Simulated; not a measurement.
**Gap series from Pb(100) / 4.0 Å vacuum / Pb(100)**

Wanted: the decay constant and apparent barrier from a series of gaps about Pb(100) / 4.0 Å vacuum / Pb(100).

Program: an electronic-structure code. Level of theory: plane-wave DFT, PBE, PAW files; density and current solved under bias between two reservoirs (Landauer), atoms on ideal sites; PAW set soft_1. Results are calculated unless marked as measured.

### 1. Starting point

The cell holds 20 atoms: 20 Pb. Cell: a = 3.501 Å, b = 3.501 Å, c = 62.557 Å, α = 90.0°, β = 90.0°, γ = 90.0°. It derives from Pb. Regions: left lead, 10 atoms (10 Pb); right lead, 10 atoms (10 Pb). Vacuum lies along c.

### 2. Gap of 4.0 Å

The density is solved on a 6×6 mesh with one point along the slab's normal, since vacuum closes the cell; the transmission takes a finer 12×12 mesh, because tunnelling weighs small parts of the zone. The current is taken at 300 K, and the energy step of 0.036 eV resolves that Fermi function; the density is filled with the wider smearing of 0.1 eV, which the coarser mesh needs. The outer part of each lead acts as a reservoir.

Input file input.yaml:

```yaml
crystal:
  lattice:
    - [3.5007442523, 0.0, 0.0]
    - [0.0, 3.5007442523, 0.0]
    - [0.0, 0.0, 62.5572]
  atoms:
    - { symbol: Pb, position: [0.0, 0.0, 0.1118975913] }
    - { symbol: Pb, position: [0.5, 0.5, 0.1514677767] }
    - { symbol: Pb, position: [0.0, 0.0, 0.1910379621] }
    - { symbol: Pb, position: [0.5, 0.5, 0.2306081474] }
    - { symbol: Pb, position: [0.0, 0.0, 0.2701783328] }
    - { symbol: Pb, position: [0.5, 0.5, 0.3097485182] }
    - { symbol: Pb, position: [0.0, 0.0, 0.3493187035] }
    - { symbol: Pb, position: [0.5, 0.5, 0.3888888889] }
    - { symbol: Pb, position: [0.0, 0.0, 0.4284590743] }
    - { symbol: Pb, position: [0.5, 0.5, 0.4680292596] }
    - { symbol: Pb, position: [0.5, 0.5, 0.5319707404] }
    - { symbol: Pb, position: [0.0, 0.0, 0.5715409257] }
    - { symbol: Pb, position: [0.5, 0.5, 0.6111111111] }
    - { symbol: Pb, position: [0.0, 0.0, 0.6506812965] }
    - { symbol: Pb, position: [0.5, 0.5, 0.6902514818] }
    - { symbol: Pb, position: [0.0, 0.0, 0.7298216672] }
    - { symbol: Pb, position: [0.5, 0.5, 0.7693918526] }
    - { symbol: Pb, position: [0.0, 0.0, 0.8089620379] }
    - { symbol: Pb, position: [0.5, 0.5, 0.8485322233] }
    - { symbol: Pb, position: [0.0, 0.0, 0.8881024087] }
kpoints:
  mp_grid: { grid: [6, 6, 1] }
hamiltonian:
  xc: pbe
  pseudopotentials: { kind: paw, paw: { folder: soft_1 } }
scf:
  occupations: { method: fermi_dirac, width: 0.1 }
  max_iter: 80
output:
  current_voltage:
    leads: [[4, 6], [14, 16]]
    bias: [0.4, 0.8]
    kmesh: [12, 12]
    de: 0.036
    electrode_ends: [9, 10]
  write_potential: true
  write_density: true
  volumetric_format: npy
  elf: true
```

Launch:

```bash
> dft run input.yaml --threads 4 --pin off --max-ram 15360MiB --backend cpu --events-out ev --progress --plain --runs-dir out
```

Numbers of over 12 decimals in the logs are rounded to 6 here.

The program printed:

```text
Engine: dft, x86_64-unknown-linux-gnu
Pseudopotentials: kind: paw
Pseudopotential: Pb, paw, valence charge 14, recommended cutoff 420 eV (normal), soft_1/Pb.paw
Functional definition: PBE
  parameter kappa = 0.804
  parameter beta = 0.066725
  exchange = pbe_x(kappa = kappa, mu = beta*pi^2/3)
  correlation = pbe_c(beta = beta)
Crystal: 20 atoms, lattice volume = 766.652 Å³
Basis set: ecut = 420 eV, 14925 PW (Γ)
Bands: 168, of which v1, the nominal top of the filled ones, is band 140 counted from 1 (139 counted from 0)
Symmetry: 16 space group operations
Space group: P4/mmm (ITA 123), of the structure as read, at distance tolerance 9.2e-5 Å
k-points: 10 of 36
Non-local potential: Pb, projectors of the file, l = 0: 2, l = 1: 2, l = 2: 2, l = 3: 1
PAW form: soft (Blöchl's): semilocal exchange-correlation on the pseudo side does not see the compensation charge
PAW one-centre angular grid: Pb, 590 points (default); XC on 64 Gauss nodes
Initial density: superposition of atomic densities (neutral atoms: chi_scale 0, normalization atom)
Initial wavefunctions: pseudopotential atomic-orbital guess
Functional: x = pbe(κ = 0.804, μ = 0.219515), c = pbe(β = 0.066725)
iter 1 solved again at ethr=2.17e-3 eV; its pass at ethr=3.10e-3 eV (dr2=6.08e0 eV) is discarded
SCF iter   1: F=—  HF=-238175.624973 eV  |F-HF|=—  |Δ(HF+E_count)|=         —  Δρ=7.58e-3  dr2=6.26e0  ethr=2.17e-3  ⟨swp⟩=1.3  Hψ=8691  notcnv=0
preconditioner: auto → LDOS  [metal: Δε(μ)=0.088 eV  Ē_g=15.775 eV  σ=0.100 eV  W_gap=0.21  n_scr=160 (ndim 8)  ℏωp=22.4 eV  f_vac=0.173  D(μ)=13.48/eV (n_scr^D=34)  β→1.0]
SCF iter   2: F=—  HF=-238175.290229 eV  |F-HF|=—  |Δ(HF+E_count)|=   3.35e-1  Δρ=4.68e-3  dr2=5.94e-1  ethr=2.17e-3  ⟨swp⟩=2.8  Hψ=3064  notcnv=0  defer=19
SCF iter   3: F=—  HF=-238175.276599 eV  |F-HF|=—  |Δ(HF+E_count)|=   1.36e-2  Δρ=1.25e-3  dr2=3.10e-2  ethr=2.12e-4  ⟨swp⟩=3.0  Hψ=3341  notcnv=0  defer=62
SCF iter   4: F=—  HF=-238175.273812 eV  |F-HF|=—  |Δ(HF+E_count)|=   2.79e-3  Δρ=4.59e-4  dr2=3.59e-3  ethr=1.11e-5  ⟨swp⟩=2.0  Hψ=3026  notcnv=0  defer=62
SCF iter   5: F=—  HF=-238175.273732 eV  |F-HF|=—  |Δ(HF+E_count)|=   7.96e-5  Δρ=1.56e-4  dr2=3.32e-4  ethr=1.28e-6  ⟨swp⟩=2.0  Hψ=2992  notcnv=0  defer=62
SCF iter   6: F=—  HF=-238175.273705 eV  |F-HF|=—  |Δ(HF+E_count)|=   2.73e-5  Δρ=2.82e-5  dr2=1.73e-5  ethr=1.18e-7  ⟨swp⟩=2.0  Hψ=2936  notcnv=0  defer=62
SCF iter   7: F=—  HF=-238175.274148 eV  |F-HF|=—  |Δ(HF+E_count)|=   4.43e-4  Δρ=6.82e-6  dr2=9.89e-7  ethr=6.19e-9  ⟨swp⟩=2.7  Hψ=3117  notcnv=0  defer=62
SCF iter   8: F=—  HF=-238175.274148 eV  |F-HF|=—  |Δ(HF+E_count)|=   1.29e-7  Δρ=2.99e-6  dr2=2.39e-7  ethr=3.57e-11  ⟨swp⟩=9.7  Hψ=7423  notcnv=0
SCF iter   9: F=-238175.274148 eV  HF=-238175.274148 eV  |F-HF|=1.57e-9  |Δ(HF+E_count)|=   3.32e-8  Δρ=8.55e-7  dr2=8.04e-9  ethr=3.57e-11  ⟨swp⟩=3.4  Hψ=4615  notcnv=0
SCF 1 converged in 9 iterations: F = -238175.274148 eV  dr2 = 8.04e-9
  greatest PAW one-centre occupation: 0.978 electrons in one spin orbital (limit 2), on the Pb atom at site 10 (counted from 0), in its partial waves of l = 2
bias +0 V, iteration  1: dr2 8.87e-3 eV, mean Fermi level 8.1382 eV
bias +0 V, iteration  2: dr2 2.87e-4 eV, mean Fermi level 8.1402 eV
bias +0 V, iteration  3: dr2 1.56e-4 eV, mean Fermi level 8.1401 eV
bias +0 V, iteration  4: dr2 5.77e-6 eV, mean Fermi level 8.1402 eV
bias +0 V, iteration  5: dr2 4.11e-7 eV, mean Fermi level 8.1402 eV
bias +0 V, iteration  6: dr2 3.45e-8 eV, mean Fermi level 8.1402 eV
bias +0.4 V, iteration  1: dr2 6.83e1 eV, mean Fermi level 8.1297 eV
bias +0.4 V, iteration  2: dr2 6.11e0 eV, mean Fermi level 8.1431 eV
bias +0.4 V, iteration  3: dr2 2.40e-2 eV, mean Fermi level 8.1460 eV
bias +0.4 V, iteration  4: dr2 6.81e-4 eV, mean Fermi level 8.1453 eV
bias +0.4 V, iteration  5: dr2 1.18e-4 eV, mean Fermi level 8.1456 eV
bias +0.4 V, iteration  6: dr2 2.93e-5 eV, mean Fermi level 8.1456 eV
bias +0.4 V, iteration  7: dr2 1.11e-6 eV, mean Fermi level 8.1457 eV
bias +0.4 V, iteration  8: dr2 6.69e-8 eV, mean Fermi level 8.1457 eV
bias +0.8 V, iteration  1: dr2 1.10e-1 eV, mean Fermi level 8.1456 eV
bias +0.8 V, iteration  2: dr2 1.09e-2 eV, mean Fermi level 8.1442 eV
bias +0.8 V, iteration  3: dr2 2.63e-4 eV, mean Fermi level 8.1440 eV
bias +0.8 V, iteration  4: dr2 1.24e-4 eV, mean Fermi level 8.1437 eV
bias +0.8 V, iteration  5: dr2 9.57e-6 eV, mean Fermi level 8.1437 eV
bias +0.8 V, iteration  6: dr2 7.18e-7 eV, mean Fermi level 8.1436 eV
bias +0.8 V, iteration  7: dr2 9.38e-8 eV, mean Fermi level 8.1436 eV
transmission: 96 of 924 steps passed
transmission: 187 of 924 steps passed
[...]
transmission: 924 of 924 steps passed
WARN: The output density's exchange-correlation potential varies sharply where the density is thin. Do not read a vacuum level from v_tot or v_xc, or from such a field of the output density. On a cell that repeats whose density bears no net charge and no dipole along the vacuum's axis use v_es (v_loc + v_h of the components); under efield.dipole_correction with no amplitude use v_es + v_field, which holds any externa [...]
SCF converged after 9 iterations
Free energy (F): -238175.274148 eV
Harris-Foulkes:  -238175.274148 eV  (|F-HF|=1.57e-9)
Internal energy: -238174.798897 eV  (E = F + TS)
E sigma→0 (E₀):  -238175.036522 eV
Entropy (-TS):   -0.475251 eV (-23.763 meV/atom)
Fermi energy:    8.137808 eV
--- Per-component energies (eV) ---
  E_band       = -1545.454781
  E_kinetic    = 5863.340269
  E_local      = -202616.220991  (includes V_loc(G=0)·N_el)
  E_nonlocal   = 6102.350897
  E_hartree    = 98626.716310
  E_xc         = -4115.972394
  E_vxc        = -2759.334359  (∫ρ·V_xc dr)
  E_paw        = -207860.701197  (= ΣΔE_a)
  E_vpaw       = -5389.023192  (= ΣTr[D̂ρ^β])
  E_aug_tail   = -0.000134  (compensation charges beyond the density's cutoff)
  E_ewald      = 65825.688342
  E_smearing   = -0.475251  (= −TS)
  E_closure    = 0.000000  (closes the sum)
  Σ components = -238175.274148   (vs F -238175.274148, Δ=0.00e0)
--- Band table (eV; the first three rows and the last of 10) ---
  k-point 0: bands = [... 136 lower, 10.3653, 10.3727, 10.3727, 10.4303, 10.7231, 10.7231, 10.7394, 10.7394, ... 24 higher]
  k-point 1: bands = [... 136 lower, 8.9484, 9.1184, 9.4053, 9.5783, 9.7701, 9.9895, 10.3837, 10.5598, ... 24 higher]
  k-point 2: bands = [... 136 lower, 7.3961, 7.5020, 7.5726, 7.8759, 8.2881, 8.4397, 8.6688, 8.9265, ... 24 higher]
  k-point 9: bands = [... 136 lower, 6.4357, 6.4357, 6.4802, 6.4802, 7.0937, 7.0937, 7.1573, 7.1573, ... 24 higher]
--- Current–voltage curve ---
  leads      : [4, 6] from 7.00 to 29.28 and [14, 16] from 33.28 to 55.56 Å, reservoirs outside 21.18 and 41.38
  electrodes : end at 29.28 and 33.28 Å
  density    : 213 bands, filled at a thermal energy of 1.000e-1 eV; current at 300 K
  bias (V)   current (A)   every other point   every other energy   edges, levels   drop (V)   electrons moved   misfit (meV)   iterations
        +0      0.0000e0            0.0000e0             0.0000e0        0.0000e0     +0.000            0.00e0           49.0   6
      +0.4     1.9462e-5           1.5647e-5            1.9463e-5       6.9329e-9     +0.311           7.57e-3           59.2   8
      +0.8     3.6152e-5           3.1249e-5            3.6160e-5       1.1716e-8     +0.615           1.69e-2           71.3   7
  At 0 V the conductance is 5.0292e-5 S, 4.1037e14 S/m².
```

Elapsed: 10 min, on 4 threads of Intel Xeon Platinum 8259CL at 2.50GHz (Skylake/Cascade Lake), shared host; peak memory 4.7 GiB; 37 min of CPU time.

Numbers from this step:

| Property | Result |
| --- | --- |
| free energy | -238175.2741 eV |
| energy at zero smearing | -238175.0365 eV |
| Fermi energy | 8.138 eV |
| conductance at 0 V | 4.10e14 S/m² |
| conductance at 0 V per cell | 0.6491 G₀ |
| current at 0.4 V | 1.95e-5 A |
| voltage drop at 0.4 V | 0.3111 V |
| current at 0.8 V | 3.62e-5 A |
| voltage drop at 0.8 V | 0.6153 V |
| cell area | 12.26 Å² |
| I/V at the lowest positive bias, per cell | 0.6279 G₀ |

Cell area 12.255 Å². The current through one cell, I by bias:

| bias (V) | current through one cell, I (μA) |
| --- | --- |
| 0.000 | 0 |
| 0.400 | 19.5 |
| 0.800 | 36.2 |

Curves for up to five of the biases; the window between the two Fermi levels is ±V/2. The transmission per spin, zone mean by energy, zero at the mean Fermi level; read off at these points:

```
energy (eV)    0 V  0.4 V  0.8 V
     -0.684      -      -  0.496
     -0.612      -      -  0.516
     -0.540      -      -  0.517
     -0.504      -      -  0.513
     -0.432      -  0.591  0.497
     -0.360      -  0.590  0.517
     -0.288  0.618  0.572  0.552
     -0.216  0.614  0.571  0.557
     -0.180  0.608  0.592  0.545
     -0.108  0.596  0.605  0.570
     -0.036  0.640  0.597  0.598
      0.000  0.642  0.611  0.604
      0.036  0.649  0.616  0.606
      0.108  0.716  0.678  0.600
      0.180  0.678  0.669  0.600
      0.216  0.681  0.657  0.641
      0.288  0.691  0.666  0.627
      0.360      -  0.680  0.593
      0.432      -  0.684  0.597
      0.504      -      -  0.635
      0.540      -      -  0.641
      0.612      -      -  0.643
      0.684      -      -  0.672
```

Open channels of the leads at 0 V, zone mean against energy, zero at the Fermi level:

```
energy (eV)  channels left  channels right
     -0.288           1.49            1.49
     -0.252           1.49            1.49
     -0.216           1.49            1.49
     -0.180           1.49            1.49
     -0.144           1.52            1.52
     -0.108           1.60            1.60
     -0.072           1.58            1.58
     -0.036           1.58            1.58
      0.000           1.58            1.58
      0.036           1.58            1.58
      0.072           1.52            1.52
      0.108           1.52            1.52
      0.144           1.52            1.52
      0.180           1.53            1.53
      0.216           1.56            1.56
      0.252           1.56            1.56
      0.288           1.56            1.56
```

Table of Hartree potential energy less that at 0 V, planar mean by z:

```csv
z (Å),0.4 V (eV),0.8 V (eV)
0,3.1e-4,0.0112
2,0.0748,0.157
4,0.148,0.299
6,0.198,0.394
8,0.205,0.403
10,0.200,0.395
12,0.196,0.388
14,0.191,0.377
16,0.172,0.335
18,0.167,0.322
20,0.161,0.314
22,0.168,0.324
24,0.155,0.313
26,0.136,0.272
28,0.107,0.246
30,0.0785,0.216
32,-0.101,-0.207
34,-0.141,-0.303
36,-0.135,-0.269
38,-0.144,-0.293
40,-0.149,-0.300
42,-0.150,-0.306
44,-0.153,-0.312
46,-0.168,-0.344
48,-0.181,-0.370
50,-0.186,-0.378
52,-0.190,-0.386
54,-0.194,-0.396
56,-0.191,-0.388
58,-0.166,-0.320
60,-0.0958,-0.177
62,-0.0206,-0.0297
```

Electrostatic potential energy in the ca plane at fractional y = 0.000, with atoms of Pb within 0.2 Å of it. With pseudopotentials it is smooth inside the atoms' cores, unlike the true potential.

Ten even steps from '0' (-34 eV) to '9' (12 eV), each cell a mean:
```
82000058999998610101799999984000048999999999
86200379999999841015899999997200278999999999
98766899999999986678999999998766789999999999
99989999999999999899999999999999999999999999
99999999999999999999999999999999999999999999
99888899999999988889999999999888899999999999
97523689999999873247899999998533589999999999
84000168999999720003799999985000058999999999
72011048999998600101699999983011038999999999
```
Columns run along c (16.0 Å, from fractional 0.71 to 0.97 of the cell; values clipped at the 3rd and 97th percentile), rows up along a (3.5 Å). Atoms in or near the plane, at fractional coordinates: Pb at (0.73, 0.00), Pb at (0.81, 0.00), Pb at (0.89, 0.00).

ELF in the ca plane at fractional y = 0.000, with atoms of Pb within 0.2 Å of it. It is the smooth field of the valence electrons, not physical close to the nuclei.

Values, 5 rows by 16 columns, each cell a mean:
```
0.36 0.21 0.35 0.13 0.18 0.36 0.22 0.35 0.14 0.21 0.34 0.23 0.46 0.25 0.03 0.00
0.29 0.36 0.26 0.18 0.19 0.30 0.36 0.25 0.16 0.21 0.30 0.38 0.34 0.12 0.02 0.00
0.23 0.25 0.21 0.20 0.21 0.24 0.25 0.19 0.18 0.22 0.26 0.27 0.20 0.06 0.01 0.00
0.33 0.39 0.29 0.17 0.19 0.33 0.39 0.28 0.16 0.21 0.33 0.40 0.40 0.16 0.02 0.00
0.35 0.12 0.36 0.12 0.18 0.34 0.13 0.36 0.13 0.22 0.32 0.14 0.47 0.27 0.03 0.00
```
Columns run along c (16.0 Å, from fractional 0.71 to 0.97 of the cell), rows up along a (3.5 Å). Atoms in or near the plane, at fractional coordinates: Pb at (0.73, 0.00), Pb at (0.81, 0.00), Pb at (0.89, 0.00).

Valence density in the ca plane at fractional y = 0.000, with atoms of Pb within 0.2 Å of it. It is the smooth field of the valence electrons, not physical close to the nuclei.

Ten steps, logarithmic in the rise over the least value, from '0' (0.0 e/Å³) to '9' (7.6 e/Å³), each cell a mean:
```
36899752111112479986421111125899853100000000
24677532111112357765311111124677642100000000
22344321111111234443211111112344321000000000
11222211111111122221111111111222210000000000
11122111112111112221111111111122110000000000
12233221111111123332111111112233211000000000
23565432111111245654211111123456531000000000
35788642111112368886321111124788752100000000
36899852111112479997421111135899863100000000
```
Columns run along c (16.0 Å, from fractional 0.71 to 0.97 of the cell), rows up along a (3.5 Å). Atoms in or near the plane, at fractional coordinates: Pb at (0.73, 0.00), Pb at (0.81, 0.00), Pb at (0.89, 0.00).

I/V at 0.4 V is 0.6279 G0 per cell.

By hand: at 0.8 V the transmission averages 0.583 per spin between −V/2 and V/2, so I ≈ G0 T V = 7.748×10⁻⁵ S × 0.583 × 0.8 V = 3.6e-5 A, against 3.6e-5 A from the program's sum.

(Continued in part 2 of 2.)

[Logs are printed without paths, hosts, clocks, repeated set-up lines and the standing remarks that a program may print on its own settings, such as how far it seeks lower states.]

[Hosts, paths, dates, database ids (printed as entryN), source tags and the programs' standing remarks are cut or masked in the printed files.]
